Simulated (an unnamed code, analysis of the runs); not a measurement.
# Scatterers in a linear Ge chain, part 5 of 5

Aim: how strongly do single defects scatter electrons in this chain?

unnamed code; DFT PBE, plane waves, PAW; relaxation of a chain's period (the session's first sound run).

So far, transmission at the energy nearest the Fermi level, one spin: step 5 (the open system, 16 atoms, defect CN placed at the side, top site) 1.73; step 7 (transmission between the leads, 14 atoms, defect one atom moved sideways, not …) 2.83.

**10. Transmission between the leads, 14 atoms, defect one Ge replaced by Cd**

This step: DFT PBE, plane waves, PAW; transmission of a junction in a chain (unnamed code).

The transmission is computed for this geometry in the same way.

File input.yaml:

```yaml
crystal:
  lattice:
    - [7.5, 0.0, 0.0]
    - [0.0, 7.5, 0.0]
    - [0.0, 0.0, 33.4137445372]
  atoms:
    - { symbol: Ge, position: [0.5, 0.5, 0.0] }
    - { symbol: Ge, position: [0.5, 0.5, 0.070505085] }
    - { symbol: Ge, position: [0.5, 0.5, 0.14101017] }
    - { symbol: Ge, position: [0.5, 0.5, 0.211515255] }
    - { symbol: Ge, position: [0.5, 0.5, 0.2824566256] }
    - { symbol: Ge, position: [0.5, 0.5, 0.3538463478] }
    - { symbol: Ge, position: [0.5, 0.5, 0.4213786095] }
    - { symbol: Cd, position: [0.5, 0.5, 0.5] }
    - { symbol: Ge, position: [0.5, 0.5, 0.5786213905] }
    - { symbol: Ge, position: [0.5, 0.5, 0.6461536522] }
    - { symbol: Ge, position: [0.5, 0.5, 0.7175433744] }
    - { symbol: Ge, position: [0.5, 0.5, 0.788484745] }
    - { symbol: Ge, position: [0.5, 0.5, 0.85898983] }
    - { symbol: Ge, position: [0.5, 0.5, 0.929494915] }
kpoints:
  mp_grid: { grid: [1, 1, 4] }
scf:
  occupations: { method: fermi_dirac, width: 0.05 }
hamiltonian:
  xc: pbe
output:
  transmission:
    e_range: [-2, 2]
    de: 0.035
    kmesh: [1, 1]
    reduced_basis: true
    leads: [[13, 0]]
  dos: { projected: true, e_range: [-4, 3] }
  write_potential: true
  write_density: true
  volumetric_format: npy
```

Launch:

```bash
dft run input.yaml --threads 4 --pin off --max-ram 8192MiB --backend cpu --events-out ev --progress --plain --runs-dir out
```

Numbers of over 12 decimals in the logs are rounded to 6 here.

The log of the run:

```text
[...]
Crystal: 14 atoms, lattice volume = 1879.523 Å³
Basis set: ecut = 420 eV, 36783 PW (Γ)
Bands: 122, of which v1, the nominal top of the filled ones, is band 101 counted from 1 (100 counted from 0)
Symmetry: 16 space group operations
[...]
k-points: 3 of 4
[...]
SCF iter   1: F=—  HF=-64068.204688 eV  |F-HF|=—  |Δ(HF+E_count)|=         —  Δρ=3.03e-3  dr2=9.98e-1  ethr=1.77e-3  ⟨swp⟩=6.0  Hψ=1288  notcnv=0  defer=2
[...]
SCF iter  11: F=-64068.148611 eV  HF=-64068.148611 eV  |F-HF|=3.89e-9  |Δ(HF+E_count)|=   8.45e-9  Δρ=3.93e-7  dr2=9.51e-9  ethr=4.95e-11  ⟨swp⟩=2.3  Hψ=669  notcnv=0
SCF 1 converged in 11 iterations: F = -64068.148611 eV  dr2 = 9.51e-9
[...]
transmission: 42 of 252 steps passed
transmission: 84 of 252 steps passed
[...]
transmission: 252 of 252 steps passed
[...]
SCF converged after 11 iterations
Free energy (F): -64068.148611 eV
[...]
Internal energy: -64068.015247 eV  (E = F + TS)
E sigma→0 (E₀):  -64068.081929 eV
Entropy (-TS):   -0.133364 eV (-9.526 meV/atom)
Fermi energy:    -2.462404 eV
[...]
--- Band table (eV) ---
  k-point 0: bands = [... 97 lower, -3.0156, -2.9223, -2.7770, -2.7770, -2.3319, -2.3319, -1.9975, -1.9975, ... 17 higher]
  k-point 1: bands = [... 97 lower, -3.0469, -2.7334, -2.7334, -2.4958, -2.3887, -2.3887, -1.9337, -1.9337, ... 17 higher]
  k-point 2: bands = [... 97 lower, -3.0765, -2.6855, -2.6855, -2.4462, -2.4462, -1.9860, -1.8888, -1.8684, ... 17 higher]
--- Transmission ---
  basis      : 497 plane waves across, 42 finite elements along
  points     : 1, standing for a mesh of 1 x 1
[...]
filled         : 10.0 meV under the level at which it is neutral
    channels       : 3.000000e0 a spin
[...]
junction   : crystal 0 to crystal 0, 0.48 to 31.54 Å
    transmission   : 1.357486e0 a spin
[...]
conductance    : 1.8654e14 S/m² at 300 K (1.8650e14 on every other energy)
[...]
resistance     : 2.9409e-3 Ω µm² beyond half of each lead's own
```

Elapsed: 39 s, on 4 threads of Arm Neoverse V1, shared host; peak memory 3.5 GiB; 2.5 min of CPU time.

This step gave:

- energy at zero smearing: -64068.0819 eV
- transmission at the energy nearest the Fermi level, one spin: 1.357
- step of the lead's Hamiltonian: 63.8 meV
- conductance of the junction: 1.354 G₀

The transmission, one spin by energy, zero at the Fermi level:

| energy (eV) | transmission, one spin |
| --- | --- |
| -2.00 | 0.624 |
| -1.90 | 0.648 |
| -1.79 | 0.670 |
| -1.69 | 0.691 |
| -1.58 | 0.710 |
| -1.48 | 0.729 |
| -1.37 | 0.746 |
| -1.23 | 0.769 |
| -1.12 | 0.785 |
| -1.02 | 0.847 |
| -0.92 | 0.945 |
| -0.81 | 1.05 |
| -0.70 | 1.06 |
| -0.60 | 1.07 |
| -0.49 | 1.11 |
| -0.39 | 1.18 |
| -0.28 | 1.27 |
| -0.18 | 1.34 |
| -0.07 | 1.37 |
| -0.01 | 1.36 |
| 0.07 | 1.34 |
| 0.17 | 1.31 |
| 0.28 | 1.29 |
| 0.38 | 1.28 |
| 0.48 | 1.28 |
| 0.59 | 1.29 |
| 0.69 | 1.31 |
| 0.80 | 1.33 |
| 0.91 | 1.35 |
| 1.01 | 1.38 |
| 1.11 | 1.42 |
| 1.22 | 1.46 |
| 1.36 | 1.53 |
| 1.47 | 1.60 |
| 1.57 | 1.68 |
| 1.68 | 1.79 |
| 1.78 | 1.91 |
| 1.89 | 2.03 |
| 1.99 | 2.15 |

Open channels of the lead, one spin against energy, zero at the Fermi level:

energy (eV), open channels of the lead, one spin and a bar from the least value:
```
   -2.000       1.00 
   -1.895       1.00 
   -1.790       1.00 
   -1.685       1.00 
   -1.615       1.00 
   -1.510       1.00 
   -1.405       1.00 
   -1.300       1.00 
   -1.195       1.00 
   -1.090       3.00 ##############################
   -0.985       3.00 ##############################
   -0.915       3.00 ##############################
   -0.810       3.00 ##############################
   -0.705       3.00 ##############################
   -0.600       3.00 ##############################
   -0.495       3.00 ##############################
   -0.390       3.00 ##############################
   -0.285       3.00 ##############################
   -0.215       3.00 ##############################
   -0.110       3.00 ##############################
   -0.005       3.00 ##############################
    0.100       3.00 ##############################
    0.205       3.00 ##############################
    0.310       3.00 ##############################
    0.415       3.00 ##############################
    0.485       3.00 ##############################
    0.590       3.00 ##############################
    0.695       3.00 ##############################
    0.800       3.00 ##############################
    0.905       3.00 ##############################
    1.010       3.00 ##############################
    1.115       3.00 ##############################
    1.185       3.00 ##############################
    1.290       3.00 ##############################
    1.395       3.00 ##############################
    1.500       3.00 ##############################
    1.605       3.00 ##############################
    1.710       3.00 ##############################
    1.815       3.00 ##############################
    1.885       3.00 ##############################
```

Projected DOS an atom over height of the atomic layer and energy from the Fermi level. Layers: Ge Ge Ge Ge Ge Ge Ge Cd Ge Ge Ge Ge Ge Ge (hydrogen named only where alone); broadened by a Gaussian of 0.15 eV, since few k-points sample the long cell.

Values in states/eV, 22 rows by 14 columns, each cell a mean:
```
0.49 0.44 0.34 0.63 0.27 0.51 0.50 0.17 0.50 0.51 0.27 0.63 0.34 0.44
0.25 1.30 0.42 1.02 0.78 0.54 0.98 0.20 0.98 0.54 0.78 1.02 0.42 1.30
0.35 0.77 0.45 0.60 0.67 0.32 0.74 0.14 0.74 0.32 0.67 0.60 0.45 0.77
1.27 0.22 1.25 0.21 1.24 0.18 1.06 0.21 1.06 0.18 1.24 0.21 1.25 0.22
1.00 0.44 1.04 0.34 1.17 0.22 1.12 0.11 1.12 0.22 1.17 0.34 1.04 0.44
0.33 1.22 0.53 0.86 1.15 0.33 1.49 0.15 1.49 0.33 1.15 0.86 0.53 1.22
1.06 0.92 0.65 1.36 0.81 0.67 1.71 0.29 1.71 0.67 0.81 1.36 0.65 0.92
1.12 0.79 1.05 1.26 0.45 1.11 1.67 0.28 1.67 1.11 0.45 1.26 1.05 0.79
0.91 1.39 1.53 0.81 1.00 1.94 1.71 0.10 1.71 1.94 1.00 0.81 1.53 1.39
1.89 1.87 1.65 1.73 2.44 2.32 1.46 0.09 1.46 2.32 2.44 1.73 1.65 1.87
1.66 1.73 1.73 1.72 1.74 1.22 0.71 0.32 0.71 1.22 1.74 1.72 1.73 1.73
0.40 0.41 0.39 0.36 0.32 0.24 0.19 0.31 0.19 0.24 0.32 0.36 0.39 0.41
0.06 0.06 0.06 0.06 0.06 0.05 0.07 0.08 0.07 0.05 0.06 0.06 0.06 0.06
0.15 0.15 0.15 0.14 0.15 0.13 0.19 0.11 0.19 0.13 0.15 0.14 0.15 0.15
0.23 0.23 0.22 0.22 0.22 0.20 0.26 0.32 0.26 0.20 0.22 0.22 0.22 0.23
0.13 0.13 0.13 0.13 0.13 0.12 0.14 0.26 0.14 0.12 0.13 0.13 0.13 0.13
0.03 0.03 0.03 0.03 0.03 0.03 0.04 0.04 0.04 0.03 0.03 0.03 0.03 0.03
0.12 0.12 0.12 0.12 0.13 0.10 0.19 0.08 0.19 0.10 0.13 0.12 0.12 0.12
0.25 0.25 0.25 0.25 0.27 0.21 0.37 0.31 0.37 0.21 0.27 0.25 0.25 0.25
0.13 0.13 0.13 0.13 0.14 0.11 0.18 0.23 0.18 0.11 0.14 0.13 0.13 0.13
0.07 0.07 0.07 0.07 0.07 0.06 0.11 0.06 0.11 0.06 0.07 0.07 0.07 0.07
0.25 0.24 0.25 0.26 0.27 0.21 0.42 0.21 0.42 0.21 0.27 0.26 0.25 0.24
```
Columns: height of the atomic layer (Å) from 0 to 31.1 (not evenly spaced); rows upwards: energy from the Fermi level (eV) from -3.98 to 1.47.

The conductance is 1.35 G₀, with 3 channels a spin open in the lead. The lead's Hamiltonian steps by 63.8 meV, which the program calls too much for a lead.

**11. Conductance and thermopower from T(E), 14 atoms (run 2)**

This step: Landauer integrals over the computed T(E), interpolated linearly between its energies (analysis of the runs above).

This step gave:

```
conductance at 300 K, interpolated from T(E) : 1.354 G₀
thermopower at 300 K                         : 0.9650 μV/K
Lorenz number over L0                        : 0.9942
```

T(E) held rigid; rough near sharp steps of T(E). Conductance at 300 K against shift of the leads' level:

| shift of the leads' level (eV) | conductance at 300 K (G₀) |
| --- | --- |
| -1.65 | 0.697 |
| -1.55 | 0.716 |
| -1.40 | 0.741 |
| -1.30 | 0.758 |
| -1.20 | 0.775 |
| -1.10 | 0.819 |
| -0.95 | 0.910 |
| -0.85 | 1.01 |
| -0.75 | 1.06 |
| -0.65 | 1.06 |
| -0.50 | 1.11 |
| -0.40 | 1.17 |
| -0.30 | 1.25 |
| -0.15 | 1.35 |
| -0.05 | 1.36 |
| 0.05 | 1.34 |
| 0.15 | 1.32 |
| 0.30 | 1.29 |
| 0.40 | 1.28 |
| 0.50 | 1.28 |
| 0.65 | 1.3 |
| 0.75 | 1.32 |
| 0.85 | 1.34 |
| 0.95 | 1.37 |
| 1.10 | 1.41 |
| 1.20 | 1.45 |
| 1.30 | 1.50 |
| 1.40 | 1.55 |
| 1.55 | 1.67 |
| 1.65 | 1.76 |

T(E) held rigid; rough near sharp steps of T(E). Thermopower at 300 K against shift of the leads' level:

| shift of the leads' level (eV) | thermopower at 300 K (μV/K) |
| --- | --- |
| -1.65 | -1.97 |
| -1.55 | -1.82 |
| -1.45 | -1.70 |
| -1.40 | -1.65 |
| -1.30 | -1.59 |
| -1.20 | -2.25 |
| -1.10 | -4.89 |
| -1.05 | -4.04 |
| -0.95 | -7.64 |
| -0.85 | -5.88 |
| -0.75 | -1.16 |
| -0.65 | -0.679 |
| -0.60 | -1.47 |
| -0.50 | -3.40 |
| -0.40 | -4.77 |
| -0.30 | -4.70 |
| -0.20 | -3.02 |
| -0.15 | -1.85 |
| -0.05 | 0.266 |
| 0.05 | 1.37 |
| 0.15 | 1.45 |
| 0.20 | 1.26 |
| 0.30 | 0.681 |
| 0.40 | 0.0853 |
| 0.50 | -0.407 |
| 0.60 | -0.772 |
| 0.65 | -0.912 |
| 0.75 | -1.13 |
| 0.85 | -1.29 |
| 0.95 | -1.45 |
| 1.05 | -1.66 |
| 1.10 | -1.79 |
| 1.20 | -2.12 |
| 1.30 | -2.55 |
| 1.40 | -3.06 |
| 1.45 | -3.33 |
| 1.55 | -3.86 |
| 1.65 | -4.27 |

The two levels move by half the bias each and T(E) is held rigid. Table of current from the zero-bias T(E) by bias:

| bias (V) | current from the zero-bias T(E) (μA) |
| --- | --- |
| 0.000 | 0 |
| 0.100 | 10.5 |
| 0.200 | 20.9 |
| 0.300 | 31.3 |
| 0.400 | 41.5 |
| 0.500 | 51.6 |
| 0.600 | 61.6 |
| 0.700 | 71.3 |
| 0.800 | 80.9 |
| 0.900 | 90.3 |
| 1.000 | 99.6 |
| 1.100 | 109 |
| 1.200 | 118 |
| 1.300 | 127 |
| 1.400 | 136 |
| 1.500 | 146 |
| 1.600 | 155 |
| 1.700 | 164 |
| 1.800 | 173 |
| 1.900 | 182 |
| 2.000 | 191 |

The thermopower is 0.965 μV/K. The Lorenz ratio is 0.99, where the Wiedemann-Franz law gives 1. Moving the level by up to 0.1 eV either way gives -0.70 to 1.5 μV/K.

**12. Results**

| Item | Value |
| --- | --- |
| conductance of the perfect wire | 3.00 G₀ |
| conductance, CN placed at the side, top site | 1.73 G₀ |
| thermopower, CN placed at the side, top site | -3.11 μV/K |
| conductance, one atom moved sideways, not relaxed | 2.83 G₀ |
| thermopower, one atom moved sideways, not relaxed | -0.690 μV/K |
| conductance, one Ge replaced by Cd | 1.35 G₀ |
| thermopower, one Ge replaced by Cd | 0.965 μV/K |

The lowest conductance comes with one Ge replaced by Cd (1.35 G₀) and the highest with one atom moved sideways, not relaxed (2.83 G₀). With CN placed at the side, top site, 58 % of the conductance of that run's own lead (3.00 G₀) is left. With one atom moved sideways, not relaxed, 94 % of the conductance of that run's own lead (3.00 G₀) is left, so it scatters little at the Fermi level. With one Ge replaced by Cd, 45 % of the conductance of that run's own lead (3.00 G₀) is left. Transport is coherent and elastic here: the atoms are frozen, so scattering by vibrations plays no part. With CN placed at the side, top site several atoms of the wire itself moved far in the relaxation, so the changed stretch between the held leads may scatter as well as the defect. Adsorbates are named by the site where they were placed; the distances after each relaxation show where they ended. The free region is short: held atoms still bear up to 0.5 eV/Å after a relaxation. In 1 run the program finds the step of the lead's Hamiltonian too large, so longer leads may change the transmission. A cell with an odd number of electrons ran without spin; a level of the scatterer near the Fermi level could split if spin were allowed. The program marked the mesh across the current as unconverged: one point across may be too few, as where atoms come near their images or a face has no vacuum. The lead's cell of one atom keeps the chain straight and evenly spaced; a zigzag or dimerised form may lie lower.

[Logs are printed without paths, hosts, clocks, repeated set-up lines and the standing remarks that a program may print on its own settings, such as how far it seeks lower states.]

[Hosts, paths, dates, database ids (printed as entryN), source tags and the programs' standing remarks are cut or masked in the printed files.]
